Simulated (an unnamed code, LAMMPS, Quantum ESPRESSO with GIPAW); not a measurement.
# 31P and 17O NMR of a model of phosphate glass

Wanted: shifts and quadrupolar couplings for each kind of site, and the spectra that follow. The system is a phosphate glass of 29 atoms, P6Ba2Sr2O19.

## Step 1: Making the glass

A glass has no crystal structure to start from, so one is made by melting and cooling.

3 P2O5, 2 SrO and 2 BaO are placed at random in a cube, melted at 3000 K and cooled at 10 K/ps under a pair potential with partial charges, then annealed from 600 K and put through a short minimisation. The parameters are a working set for making starting structures, not a validated force field for this composition.

The input, glass.data:

```
glass

29 atoms
4 atom types

0 7.6174 xlo xhi
0 7.6174 ylo yhi
0 7.6174 zlo zhi

Masses

1 30.974 # P
2 87.620 # Sr
3 137.327 # Ba
4 15.999 # O

Atoms # charge

1 1 3.0000 7.3728 1.7992 0.1804
2 1 3.0000 2.8121 0.1563 6.2322
3 1 3.0000 3.7492 1.9650 1.0832
4 1 3.0000 0.9285 6.3166 3.6932
5 1 3.0000 6.0382 6.7362 4.8011
6 1 3.0000 6.2146 4.6668 0.6709
7 2 1.2000 3.3662 7.0514 3.7135
8 2 1.2000 4.5812 1.7343 6.7082
9 3 1.2000 7.3809 2.3768 4.9448
10 3 1.2000 3.6233 5.6007 2.6227
11 4 -1.2000 0.5332 5.7604 1.7356
12 4 -1.2000 1.9768 3.0240 6.3276
13 4 -1.2000 6.5336 0.6320 3.3407
14 4 -1.2000 2.5684 6.5927 1.1834
15 4 -1.2000 5.2594 0.3280 5.8795
16 4 -1.2000 4.1313 5.1304 0.7598
17 4 -1.2000 0.9766 4.1438 3.2345
18 4 -1.2000 0.1812 3.0426 1.6844
19 4 -1.2000 0.3099 0.5590 5.9051
20 4 -1.2000 0.5518 5.7956 6.8192
21 4 -1.2000 5.9947 1.8278 1.6636
22 4 -1.2000 2.4553 1.3079 4.8557
23 4 -1.2000 3.2702 3.8553 3.2013
24 4 -1.2000 2.4705 4.2901 4.8221
25 4 -1.2000 1.7930 2.4410 2.7473
26 4 -1.2000 5.3375 5.2450 3.7521
27 4 -1.2000 5.2865 2.1620 4.8966
28 4 -1.2000 5.6030 6.9740 2.1573
29 4 -1.2000 1.9508 0.7093 2.0417
```

The input, in.glass:

```
units metal
atom_style charge
boundary p p p
read_data glass.data
pair_style hybrid/overlay coul/dsf 0.25 8.0 pedone 5.5
pair_coeff * * coul/dsf
pair_coeff 1 1 pedone 0 1 1 20 # P-P
pair_coeff 1 2 pedone 0 1 1 20 # P-Sr
pair_coeff 1 3 pedone 0 1 1 20 # P-Ba
pair_coeff 1 4 pedone 0.831326 2.585833 1.80079 1 # P-O
pair_coeff 2 2 pedone 0 1 1 20 # Sr-Sr
pair_coeff 2 3 pedone 0 1 1 20 # Sr-Ba
pair_coeff 2 4 pedone 0.019623 1.886 3.32833 3 # Sr-O
pair_coeff 3 3 pedone 0 1 1 20 # Ba-Ba
pair_coeff 3 4 pedone 0.065011 1.547596 3.39341 5 # Ba-O
pair_coeff 4 4 pedone 0.042395 1.379316 3.618701 22 # O-O
neigh_modify every 1 delay 0 check yes one 4000
minimize 1e-6 1e-6 300 3000
reset_timestep 0
timestep 0.001
velocity all create 3000 350 mom yes rot yes
thermo_style custom step temp pe press vol density
thermo 5000
fix 1 all nvt temp 3000 3000 0.1
run 20000
unfix 1
timestep 0.002
thermo 11250
dump 1 all custom 27000 quench.dump id type xs ys zs
dump_modify 1 sort id
fix 2 all nvt temp 3000 300 0.1
run 135000
unfix 2
undump 1
thermo 2500
fix 3 all npt temp 600 300 0.1 iso 1.0 1.0 1.0
run 15000
unfix 3
fix 4 all box/relax iso 0.0
minimize 1e-10 1e-8 2000 20000
write_dump all custom final.dump id type xs ys zs modify sort id
```

On the command line:

```
$ lmp -in in.glass -log none -nocite
```

Numbers of over 12 decimals in the logs are rounded to 6 here.

The program printed:

```text
LAMMPS
  orthogonal box = (0 0 0) to (7.6174 7.6174 7.6174)
  29 atoms
   Step          Temp          E_pair         E_mol          TotEng         Press
         0   0             -241.96114      0             -241.96114      299841.3
       130   0             -534.67765      0             -534.67765     -3178.3501
130 steps with 29 atoms
Minimization stats:
  Stopping criterion = linesearch alpha is zero
  Energy initial, next-to-last, final =
     -241.961138841041  -534.677651341282  -534.677651341282
   Step          Temp          PotEng         Press          Volume        Density
         0   3000          -534.67765      23060.376      441.99798      3.5304233
      5000   2413.2866     -523.93112      13048.746      441.99798      3.5304233
     10000   3565.967      -525.9847       55958.772      441.99798      3.5304233
     15000   2728.4688     -523.68269      54982.968      441.99798      3.5304233
     20000   2634.7792     -525.59083      86764.954      441.99798      3.5304233
20000 steps with 29 atoms
   Step          Temp          PotEng         Press          Volume        Density
     20000   2634.7792     -525.59083      86764.954      441.99798      3.5304233
     22500   2855.6475     -523.04154      31227.935      441.99798      3.5304233
     33750   2341.5674     -528.13805      55371.128      441.99798      3.5304233
     45000   2617.3095     -528.70279      64203.495      441.99798      3.5304233
     56250   2392.7526     -526.47817      73551.206      441.99798      3.5304233
     67500   1969.7874     -527.28801      15969.753      441.99798      3.5304233
     78750   1866.5685     -531.5059       45120.213      441.99798      3.5304233
     90000   1678.5791     -532.85977      36381.378      441.99798      3.5304233
    101250   1111.0122     -531.17339     -255.40716      441.99798      3.5304233
    112500   1060.3874     -533.31434     -13318.637      441.99798      3.5304233
    123750   1004.9102     -533.63848      13084.516      441.99798      3.5304233
    135000   740.72331     -535.1575       5988.2907      441.99798      3.5304233
    146250   433.4942      -535.94912      17141.023      441.99798      3.5304233
    155000   296.36937     -536.22856      9567.58        441.99798      3.5304233
135000 steps with 29 atoms
   Step          Temp          PotEng         Press          Volume        Density
    155000   296.36937     -536.22856      9567.58        441.99798      3.5304233
    157500   512.26588     -535.47634      21171.706      440.1175       3.5455077
    160000   407.21809     -535.90323      4740.0157      458.88709      3.4004879
    162500   470.25459     -535.63974      5019.0291      455.19438      3.4280739
    165000   444.28875     -536.00235     -20951.677      450.00479      3.4676074
    167500   434.7828      -536.45235     -16009.464      440.57908      3.5417932
    170000   276.53225     -536.31129     -13298.102      454.26941      3.435054
15000 steps with 29 atoms
WARNING: Energy due to 1 extra global DOFs will be included in minimizer energies
   Step          Temp          PotEng         Press          Volume        Density
    170000   276.53225     -536.31129     -13298.102      454.26941      3.435054
    170465   276.53225     -537.25015      2437.7893      444.48578      3.5106635
465 steps with 29 atoms
Minimization stats:
  Stopping criterion = linesearch alpha is zero
  Energy initial, next-to-last, final =
     -536.311292470751  -537.250148215793  -537.250148215793
```

## Step 2: Relaxing the model

NMR parameters follow bond lengths and angles closely, so the start is relaxed by DFT first. Cell and atoms are free.

This step: DFT, PBE, plane waves, PAW, scalar-relativistic, relaxation; PAW set soft_1 (unnamed code).

The input, input.yaml:

```yaml
crystal:
  lattice:
    - [7.6316648467, 0.0, 0.0]
    - [0.0, 7.6316648467, 0.0]
    - [0.0, 0.0, 7.6316648467]
  atoms:
    - { symbol: P, position: [0.775948, 0.690006, 0.625001] }
    - { symbol: P, position: [0.360909, 0.476443, 0.088009] }
    - { symbol: P, position: [0.939828, 0.268186, 0.903033] }
    - { symbol: P, position: [0.147084, 0.849325, 0.633922] }
    - { symbol: P, position: [0.588438, 0.97875, 0.403194] }
    - { symbol: P, position: [0.733747, 0.608016, 0.01165] }
    - { symbol: Ba, position: [0.387779, 0.391474, 0.609768] }
    - { symbol: Ba, position: [0.492519, 0.00461, 0.912245] }
    - { symbol: Sr, position: [0.118158, 0.902284, 0.146862] }
    - { symbol: Sr, position: [0.994773, 0.275948, 0.403431] }
    - { symbol: O, position: [0.721806, 0.099796, 0.322161] }
    - { symbol: O, position: [0.550141, 0.566053, 0.08149] }
    - { symbol: O, position: [0.809178, 0.129721, 0.851213] }
    - { symbol: O, position: [0.687061, 0.831247, 0.512661] }
    - { symbol: O, position: [0.485827, 0.07235, 0.543829] }
    - { symbol: O, position: [0.160257, 0.949013, 0.803204] }
    - { symbol: O, position: [0.829321, 0.435308, 0.96881] }
    - { symbol: O, position: [0.833872, 0.725415, 0.128605] }
    - { symbol: O, position: [0.232442, 0.610354, 0.02228] }
    - { symbol: O, position: [0.301632, 0.728939, 0.613671] }
    - { symbol: O, position: [0.112566, 0.964508, 0.476385] }
    - { symbol: O, position: [0.040262, 0.331385, 0.744681] }
    - { symbol: O, position: [0.315145, 0.41688, 0.269532] }
    - { symbol: O, position: [0.473212, 0.904356, 0.260451] }
    - { symbol: O, position: [0.042249, 0.219222, 0.064503] }
    - { symbol: O, position: [0.971341, 0.737383, 0.640614] }
    - { symbol: O, position: [0.742387, 0.513744, 0.549198] }
    - { symbol: O, position: [0.7105, 0.688419, 0.821455] }
    - { symbol: O, position: [0.396234, 0.331954, 0.957816] }
  symmetry: { detect: false }
kpoints:
  mp_grid: { grid: [2, 2, 2] }
scf:
  occupations: { method: fermi_dirac, width: 0.05 }
hamiltonian:
  xc: pbe
  pseudopotentials: { kind: paw, paw: { folder: soft_1 } }
output:
  forces: true
  stress: true
relax:
  f_tol: 0.04
  max_steps: 160
  escape_saddle: false
  cell: { stress_tol: 0.4, fix: [] }
```

On the command line:

```
$ dft run input.yaml --threads 4 --pin off --max-ram 14336MiB --backend cpu --events-out ev --progress --plain --runs-dir out
```

The program printed:

```text
Engine: dft, aarch64-unknown-linux-gnu
Pseudopotentials: kind: paw
Pseudopotential: P, paw, valence charge 5, recommended cutoff 420 eV (normal), soft_1/P.paw
Pseudopotential: Ba, paw, valence charge 10, recommended cutoff 420 eV (normal), soft_1/Ba.paw
Pseudopotential: Sr, paw, valence charge 10, recommended cutoff 420 eV (normal), soft_1/Sr.paw
Pseudopotential: O, paw, valence charge 6, recommended cutoff 420 eV (normal), soft_1/O.paw
Functional definition: PBE
  parameter kappa = 0.804
  parameter beta = 0.066725
  exchange = pbe_x(kappa = kappa, mu = beta*pi^2/3)
  correlation = pbe_c(beta = beta)
Crystal: 29 atoms, lattice volume = 444.486 Å³
Basis set: ecut = 420 eV, 8709 PW (Γ), exchange–correlation on 108×108×108 points (8 copies of the dense FFT grid, shifted against one another)
Bands: 121, of which v1, the nominal top of the filled ones, is band 92 counted from 1 (91 counted from 0)
Symmetry: 1 space group operations
k-points: 8
Non-local potential: P, projectors of the file, l = 0: 2, l = 1: 2, l = 2: 1
Non-local potential: Ba, projectors of the file, l = 0: 3, l = 1: 2, l = 2: 2, l = 3: 2
Non-local potential: Sr, projectors of the file, l = 0: 3, l = 1: 2, l = 2: 2
Non-local potential: O, projectors of the file, l = 0: 2, l = 1: 2, l = 2: 1
PAW form: soft (Blöchl's): semilocal exchange-correlation on the pseudo side does not see the compensation charge
PAW one-centre angular grid: P, 110 points (default); XC on 64 Gauss nodes
PAW one-centre angular grid: Ba, 194 points (default); XC on 64 Gauss nodes
PAW one-centre angular grid: Sr, 110 points (default); XC on 64 Gauss nodes
PAW one-centre angular grid: O, 110 points (default); XC on 64 Gauss nodes
Initial density: superposition of atomic densities (chi_scale 0.1, normalization cell, long waves kept (reshape's long-wave potential 0.31 eV rms))
Initial wavefunctions: pseudopotential atomic-orbital guess
Functional: x = pbe(κ = 0.804, μ = 0.219515), c = pbe(β = 0.066725)
SCF iter   1: F=—  HF=-34345.650980 eV  |F-HF|=—  |Δ(HF+E_count)|=         —  Δρ=8.59e-2  dr2=5.63e1  ethr=3.10e-3  ⟨swp⟩=11.9  Hψ=6636  notcnv=0  defer=97
preconditioner: auto → Resta (q_TF=auto, 2.355 Å⁻¹)  ε∞=3.9  [insulator: Δε(μ)=2.245 eV  Ē_g=13.606 eV  σ=0.050 eV  W_gap=1.00  n_scr=92 (ndim 8)  ℏωp=23.4 eV  f_vac=0.010  D(μ)=0.00/eV (n_scr^D=0)  ε∞_Penn≈3.9]
SCF iter   2: F=—  HF=-34331.236325 eV  |F-HF|=—  |Δ(HF+E_count)|=    1.44e1  Δρ=3.99e-2  dr2=1.39e1  ethr=3.10e-3  ⟨swp⟩=4.4  Hψ=2106  notcnv=0  defer=178
SCF iter   3: F=—  HF=-34327.132486 eV  |F-HF|=—  |Δ(HF+E_count)|=    4.10e0  Δρ=1.75e-2  dr2=2.73e0  ethr=3.10e-3  ⟨swp⟩=6.0  Hψ=1944  notcnv=0  defer=166
SCF iter   4: F=—  HF=-34326.350116 eV  |F-HF|=—  |Δ(HF+E_count)|=   7.82e-1  Δρ=6.70e-3  dr2=2.61e-1  ethr=1.48e-3  ⟨swp⟩=8.6  Hψ=2203  notcnv=0  defer=168
SCF iter   5: F=—  HF=-34326.345693 eV  |F-HF|=—  |Δ(HF+E_count)|=   4.42e-3  Δρ=4.16e-3  dr2=5.90e-2  ethr=1.42e-4  ⟨swp⟩=6.6  Hψ=2071  notcnv=0  defer=169
SCF iter   6: F=—  HF=-34326.339616 eV  |F-HF|=—  |Δ(HF+E_count)|=   6.08e-3  Δρ=1.14e-3  dr2=6.18e-3  ethr=3.21e-5  ⟨swp⟩=4.0  Hψ=1801  notcnv=0  defer=168
SCF iter   7: F=—  HF=-34326.342457 eV  |F-HF|=—  |Δ(HF+E_count)|=   2.84e-3  Δρ=5.82e-4  dr2=1.31e-3  ethr=3.36e-6  ⟨swp⟩=3.0  Hψ=1706  notcnv=0  defer=167
SCF iter   8: F=—  HF=-34326.342690 eV  |F-HF|=—  |Δ(HF+E_count)|=   2.33e-4  Δρ=1.73e-4  dr2=1.34e-4  ethr=7.12e-7  ⟨swp⟩=2.8  Hψ=1564  notcnv=0  defer=166
SCF iter   9: F=—  HF=-34326.342787 eV  |F-HF|=—  |Δ(HF+E_count)|=   9.74e-5  Δρ=5.29e-5  dr2=1.61e-5  ethr=7.26e-8  ⟨swp⟩=2.9  Hψ=1582  notcnv=0  defer=166
SCF iter  10: F=—  HF=-34326.343277 eV  |F-HF|=—  |Δ(HF+E_count)|=   4.90e-4  Δρ=3.67e-5  dr2=4.98e-6  ethr=8.73e-9  ⟨swp⟩=2.9  Hψ=1840  notcnv=0  defer=166
[...]
SCF converged after 4 iterations
Free energy (F): -34330.428865 eV
Harris-Foulkes:  -34330.428865 eV  (|F-HF|=7.36e-9)
Internal energy: -34330.428865 eV  (E = F + TS)
E sigma→0 (E₀):  -34330.428865 eV
Fermi energy:    6.447933 eV
--- Per-component energies (eV) ---
  E_band       = -857.988052
  E_kinetic    = 4485.394899
  E_local      = -11800.851279  (includes V_loc(G=0)·N_el)
  E_nonlocal   = 1823.137336
  E_hartree    = 4187.034305
  E_xc         = -2564.933935
  E_vxc        = -2694.893061  (∫ρ·V_xc dr)
  E_paw        = -22215.827460  (= ΣΔE_a)
  E_vpaw       = -1044.861359  (= ΣTr[D̂ρ^β])
  E_aug_tail   = 0.014749  (compensation charges beyond the density's cutoff)
  E_ewald      = -8244.397478
  E_smearing   = -0.000000  (= −TS)
  E_closure    = -0.000000  (closes the sum)
  Σ components = -34330.428865   (vs F -34330.428865, Δ=0.00e0)
--- Forces (eV/Å), atoms counted from 1 ---
  atom   1  P     -0.00568033     0.00380583     0.01908541
  atom   2  P      0.00095871    -0.00741768     0.00196322
  atom   3  P     -0.00013600    -0.03044991     0.01510338
  atom   4  P     -0.00765028     0.01688572    -0.02848673
  atom   5  P      0.01938777     0.01890414    -0.00345256
  atom   6  P     -0.00560995    -0.01980179    -0.02027021
  atom   7  Ba     0.00279851    -0.00439623     0.00426135
  atom   8  Ba     0.00394523    -0.00162869     0.00845132
  atom   9  Sr     0.00117171     0.00364797     0.00096621
  atom  10  Sr     0.00069987     0.00019642     0.00286138
  atom  11  O     -0.01694839    -0.01196576    -0.00353185
  atom  12  O     -0.00056412     0.01012621    -0.00852459
  atom  13  O      0.00275537     0.00688883    -0.00758689
  atom  14  O     -0.00128735    -0.02306239    -0.01816343
[...]
atom  25  O     -0.00059567     0.01377375    -0.02956968
  atom  26  O      0.00556207    -0.00725618    -0.00815877
  atom  27  O     -0.00148506     0.01107253     0.00261299
  atom  28  O     -0.01695322     0.00641119     0.00519913
  atom  29  O      0.00242083     0.00455568     0.00078675
  max |Σ_I F_I| component: 3.75e-5 eV/Å
--- Stress (GPa, compression-positive) ---
        0.095926       0.089397      -0.009254
        0.089395       0.131034      -0.000335
       -0.009253      -0.000334      -0.002309
  P = ⅓ Tr σ = 0.0749 GPa (0.749 kbar)
--- Relaxed structure (51 steps of the walk, 46 accepted, 2 SCFs on fresh bases) ---
  F+E_penalty+E_count = -34330.42886470 eV   max|allowed force component| = 3.045e-2 eV/Å   (the final SCF, on the basis selected at the relaxed cell)
  cell:  # Å, volume = 449.5564 Å³
    - [7.947034, 0.494086, -0.303471]
    - [0.494086, 8.164324, 0.083722]
    - [-0.303471, 0.083722, 6.967865]
  atoms:
    - { symbol: P, position: [0.786447, 0.697535, 0.579042] }
    - { symbol: P, position: [0.451403, 0.465032, 0.123450] }
    - { symbol: P, position: [0.941859, 0.262426, 0.915693] }
    - { symbol: P, position: [0.107830, 0.867703, 0.632242] }
    - { symbol: P, position: [0.540415, 0.983423, 0.402635] }
    - { symbol: P, position: [0.756305, 0.600654, -0.012465] }
    - { symbol: Ba, position: [0.315014, 0.413450, 0.588223] }
    - { symbol: Ba, position: [0.560541, 0.026489, 0.934407] }
    - { symbol: Sr, position: [0.124969, 0.850289, 0.174364] }
    - { symbol: Sr, position: [0.847181, 0.258023, 0.428696] }
    - { symbol: O, position: [0.696487, 0.031862, 0.312863] }
    - { symbol: O, position: [0.571532, 0.613706, 0.053518] }
    - { symbol: O, position: [0.790905, 0.206164, 0.795723] }
    - { symbol: O, position: [0.608156, 0.800134, 0.519621] }
    - { symbol: O, position: [0.476675, 0.092188, 0.562979] }
    - { symbol: O, position: [0.185772, 0.893924, 0.831935] }
    - { symbol: O, position: [0.854320, 0.429108, 1.048796] }
    - { symbol: O, position: [0.835893, 0.749989, 0.044444] }
    - { symbol: O, position: [0.283176, 0.562236, 0.156679] }
    - { symbol: O, position: [0.188262, 0.718455, 0.530158] }
    - { symbol: O, position: [0.068295, 1.017148, 0.495302] }
    - { symbol: O, position: [0.061715, 0.332439, 0.786218] }
    - { symbol: O, position: [0.546362, 0.387644, 0.308891] }
    - { symbol: O, position: [0.406342, 0.945754, 0.248145] }
    - { symbol: O, position: [0.00808915, 0.154826, 0.092138] }
    - { symbol: O, position: [0.904537, 0.819432, 0.668542] }
    - { symbol: O, position: [0.856359, 0.578454, 0.439207] }
    - { symbol: O, position: [0.727976, 0.592200, 0.755955] }
    - { symbol: O, position: [0.451799, 0.350400, 0.952272] }
```

The job ended after 6.6 min (4 threads of Arm Neoverse V1, shared host; peak memory 1.5 GiB; 26 min of CPU time).

Relaxation path (22 of 53):

| step | energy less that of the first step (eV) | largest force component (eV/Å) | pressure (GPa) | volume (Å³) |
| --- | --- | --- | --- | --- |
| 1 | 0.0000 | 2.6968 | 3.87 | 444.49 |
| 3 | -2.0933 | 1.1298 | 1.21 | 444.11 |
| 6 | -2.9136 | 0.5885 | -0.34 | 448.97 |
| 8 | -3.1591 | 0.4244 | -0.21 | 462.06 |
| 11 | -3.2194 | 0.2170 | 0.07 | 462.42 |
| 13 | -3.2330 | 0.1861 | -0.08 | 462.89 |
| 16 | -3.3642 | 0.3813 | -0.19 | 460.38 |
| 18 | -3.5066 | 0.2789 | 0.36 | 458.60 |
| 21 | -3.4132 | 1.7099 | -1.98 | 465.08 |
| 23 | -3.6228 | 0.2500 | 0.12 | 461.58 |
| 26 | -3.6584 | 0.1120 | 0.02 | 459.99 |
| 28 | -3.6804 | 0.1184 | -0.14 | 457.96 |
| 31 | -3.7110 | 0.1906 | -0.13 | 454.77 |
| 33 | -3.7362 | 0.8566 | -0.87 | 450.40 |
| 36 | -3.8473 | 0.4021 | -0.14 | 444.83 |
| 38 | -3.8942 | 0.1774 | 0.03 | 441.81 |
| 41 | -3.9090 | 0.0521 | 0.03 | 441.93 |
| 43 | -3.9094 | 0.0403 | -0.01 | 442.23 |
| 46 | -4.0514 | 0.1512 | 0.05 | 447.28 |
| 48 | -4.0608 | 0.1074 | -0.04 | 448.69 |
| 51 | -4.0635 | 0.0412 | 0.01 | 449.11 |
| 53* | -4.0856 | 0.0305 | 0.07 | 449.56 |

Relaxation steps marked * repeat the geometry before them on a plane-wave basis chosen anew for their cell, so energy and pressure can jump there. Other such steps can lie between the rows shown. Relaxation steps 10, 21, 24, 42, 49 were tried and not accepted.

| cell as run | before | after | change |
| --- | --- | --- | --- |
| a (Å) | 7.632 | 7.968 | +4.4 % |
| b (Å) | 7.632 | 8.180 | +7.2 % |
| c (Å) | 7.632 | 6.975 | -8.6 % |
| α (°) | 90.00 | 88.88 | -1.2 % |
| β (°) | 90.00 | 94.63 | +5.1 % |
| γ (°) | 90.00 | 83.01 | -7.8 % |
| volume (Å³/atom) | 15.33 | 15.50 | +1.1 % |

The atoms that moved most (Å, as changes of fractional coordinates times the final cell):

| atom | dx | dy | dz | length |
| --- | --- | --- | --- | --- |
| O23 | 1.811 | -0.121 | 0.202 | 1.826 |
| O27 | 0.971 | 0.575 | -0.796 | 1.381 |
| Sr10 | -1.189 | -0.217 | 0.219 | 1.229 |
| O20 | -0.881 | -0.149 | -0.548 | 1.048 |
| O19 | 0.339 | -0.357 | 0.917 | 1.041 |
| O28 | 0.111 | -0.782 | -0.470 | 0.919 |
| O26 | -0.499 | 0.639 | 0.222 | 0.841 |
| P2 | 0.703 | -0.045 | 0.219 | 0.737 |

The relaxed structure:

```cif
data_structure
_symmetry_space_group_name_H-M 'P 1'
_symmetry_Int_Tables_number 1
_cell_length_a 7.9682
_cell_length_b 8.1797
_cell_length_c 6.9750
_cell_angle_alpha 88.878
_cell_angle_beta 94.629
_cell_angle_gamma 83.007
_cell_volume 449.56
loop_
_atom_site_label
_atom_site_type_symbol
_atom_site_fract_x
_atom_site_fract_y
_atom_site_fract_z
_atom_site_occupancy
P1 P 0.78645 0.69754 0.57904 1
P2 P 0.45140 0.46503 0.12345 1
P3 P 0.94186 0.26243 0.91569 1
P4 P 0.10783 0.86770 0.63224 1
P5 P 0.54042 0.98342 0.40263 1
P6 P 0.75631 0.60065 0.98753 1
Ba7 Ba 0.31501 0.41345 0.58822 1
Ba8 Ba 0.56054 0.02649 0.93441 1
Sr9 Sr 0.12497 0.85029 0.17436 1
Sr10 Sr 0.84718 0.25802 0.42870 1
O11 O 0.69649 0.03186 0.31286 1
O12 O 0.57153 0.61371 0.05352 1
O13 O 0.79090 0.20616 0.79572 1
O14 O 0.60816 0.80013 0.51962 1
O15 O 0.47667 0.09219 0.56298 1
O16 O 0.18577 0.89392 0.83194 1
O17 O 0.85432 0.42911 0.04880 1
O18 O 0.83589 0.74999 0.04444 1
O19 O 0.28318 0.56224 0.15668 1
O20 O 0.18826 0.71846 0.53016 1
O21 O 0.06829 0.01715 0.49530 1
O22 O 0.06171 0.33244 0.78622 1
O23 O 0.54636 0.38764 0.30889 1
O24 O 0.40634 0.94575 0.24815 1
O25 O 0.00809 0.15483 0.09214 1
O26 O 0.90454 0.81943 0.66854 1
O27 O 0.85636 0.57845 0.43921 1
O28 O 0.72798 0.59220 0.75596 1
O29 O 0.45180 0.35040 0.95227 1
```

(Part 1 of 3 ends here.)

[Banner, clock, file and message-heading lines were taken out of the pw.x and gipaw.x logs.]

[Logs are printed without paths, hosts, clocks, repeated set-up lines and the standing remarks that a program may print on its own settings, such as how far it seeks lower states.]

[Hosts, paths, dates, database ids (printed as entryN), source tags and the programs' standing remarks are cut or masked in the printed files.]

[Where a shifted k mesh is named, it is that of the shielding runs; field gradients and relaxations by the unnamed code can have run on the unshifted mesh.]

[This study's Quantum ESPRESSO runs used a patched development version (8.0dev).]
